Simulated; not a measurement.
# Hf(0001) + 1 layer Sc(0001) / 4.0 Å vacuum / Hf(0001) under bias

What do a few layers of another metal do to the tunnel current? Case: Hf(0001) + 1 layer Sc(0001) / 4.0 Å vacuum / Hf(0001).

Program: an electronic-structure code. Level of theory: plane-wave DFT, PBE, PAW files; density and current solved under bias between two reservoirs (Landauer), atoms on ideal sites; PAW set soft_1. Results are calculated unless marked as measured.

The cell holds 21 atoms: 20 Hf and 1 Sc. Its edges and angles: a = 3.197 Å, b = 3.197 Å, c = 66.196 Å, α = 90.0°, β = 90.0°, γ = 120.0°. It derives from Hf and Sc. Regions: left lead, 11 atoms (10 Hf and 1 Sc); right lead, 10 atoms (10 Hf). Vacuum lies along c.

```yaml
conductance_at_0_v: 7.3e13 S/m²
current_density_at_minus_1_v: -5.04e13 A/m²
current_density_at_minus_0p5_v: -2.30e13 A/m²
current_density_at_0p5_v: 1.40e13 A/m²
current_density_at_1_v: 4.10e13 A/m²
voltage_drop_at_1_v: 0.824 V
```

**Reading.** The junction passes 4.1e13 A/m² at 1 V and has a conductance of 7.3e13 S/m² at 0 V. With 0.084 G0 per surface cell the junction lies between tunnelling and contact. 82.4 % of the bias falls between the cuts in the two leads at 1 V, the rest at the reservoirs. The conductance at 0 V is 2.6 times I/V at 0.5 V: the 0 V transmission averaged over ±0.25 eV is 0.082; the step from there to 0.032 is the change of the transmission under bias. The leads' potential fails to repeat by up to 155 meV, more than the few hundredths of an eV wanted. On every other k-point the current differs by up to 50 % (at 1 V), so these currents give the order of magnitude alone. Spin-orbit coupling is left out, which matters for Hf. Sc(0001) is compressed by 3.4 % in plane to fit Hf(0001).

**Question.** Which input and command would start the first run of this session?

A: The input that was run:

Contents of input.yaml:

```yaml
crystal:
  lattice:
    - [3.1967, 0.0, 0.0]
    - [-1.59835, 2.7684234083, 0.0]
    - [0.0, 0.0, 66.1956371124]
  atoms:
    - { symbol: Hf, position: [0.3333333333, 0.6666666667, 0.1057471505] }
    - { symbol: Hf, position: [0.6666666667, 0.3333333333, 0.1439505746] }
    - { symbol: Hf, position: [0.3333333333, 0.6666666667, 0.1821539988] }
    - { symbol: Hf, position: [0.6666666667, 0.3333333333, 0.2203574229] }
    - { symbol: Hf, position: [0.3333333333, 0.6666666667, 0.258560847] }
    - { symbol: Hf, position: [0.6666666667, 0.3333333333, 0.2967642711] }
    - { symbol: Hf, position: [0.3333333333, 0.6666666667, 0.3349676953] }
    - { symbol: Hf, position: [0.6666666667, 0.3333333333, 0.3731711194] }
    - { symbol: Hf, position: [0.3333333333, 0.6666666667, 0.4113745435] }
    - { symbol: Hf, position: [0.6666666667, 0.3333333333, 0.4495779676] }
    - { symbol: Sc, position: [0.3333333333, 0.6666666667, 0.4899950892] }
    - { symbol: Hf, position: [0.3333333333, 0.6666666667, 0.5504220324] }
    - { symbol: Hf, position: [0.6666666667, 0.3333333333, 0.5886254565] }
    - { symbol: Hf, position: [0.3333333333, 0.6666666667, 0.6268288806] }
    - { symbol: Hf, position: [0.6666666667, 0.3333333333, 0.6650323047] }
    - { symbol: Hf, position: [0.3333333333, 0.6666666667, 0.7032357289] }
    - { symbol: Hf, position: [0.6666666667, 0.3333333333, 0.741439153] }
    - { symbol: Hf, position: [0.3333333333, 0.6666666667, 0.7796425771] }
    - { symbol: Hf, position: [0.6666666667, 0.3333333333, 0.8178460012] }
    - { symbol: Hf, position: [0.3333333333, 0.6666666667, 0.8560494254] }
    - { symbol: Hf, position: [0.6666666667, 0.3333333333, 0.8942528495] }
kpoints:
  mp_grid: { grid: [7, 7, 1] }
hamiltonian:
  xc: pbe
  pseudopotentials: { kind: paw, paw: { folder: soft_1 } }
scf:
  occupations: { method: fermi_dirac, width: 0.1 }
  max_iter: 80
output:
  current_voltage:
    leads: [[4, 6], [15, 17]]
    bias: [0.5, -0.5, 1.0, -1.0]
    kmesh: [16, 16]
    de: 0.036
    electrode_ends: [10, 11]
  write_potential: true
  write_density: true
  volumetric_format: npy
  elf: true
```

On the command line:

```console
> dft run input.yaml --threads 4 --pin off --max-ram 15360MiB --backend cpu --events-out ev --progress --plain --runs-dir out
```

Measured cost: 17 min on 4 threads of Intel Xeon Platinum 8559C (Emerald Rapids), shared host (SCF and current under bias, PBE, Hf20Sc, 21 atoms, k-mesh 7×7×1, cutoff 420 eV).

[Logs are printed without paths, hosts, clocks, repeated set-up lines and the standing remarks that a program may print on its own settings, such as how far it seeks lower states.]

[Hosts, paths, dates, database ids (printed as entryN), source tags and the programs' standing remarks are cut or masked in the printed files.]
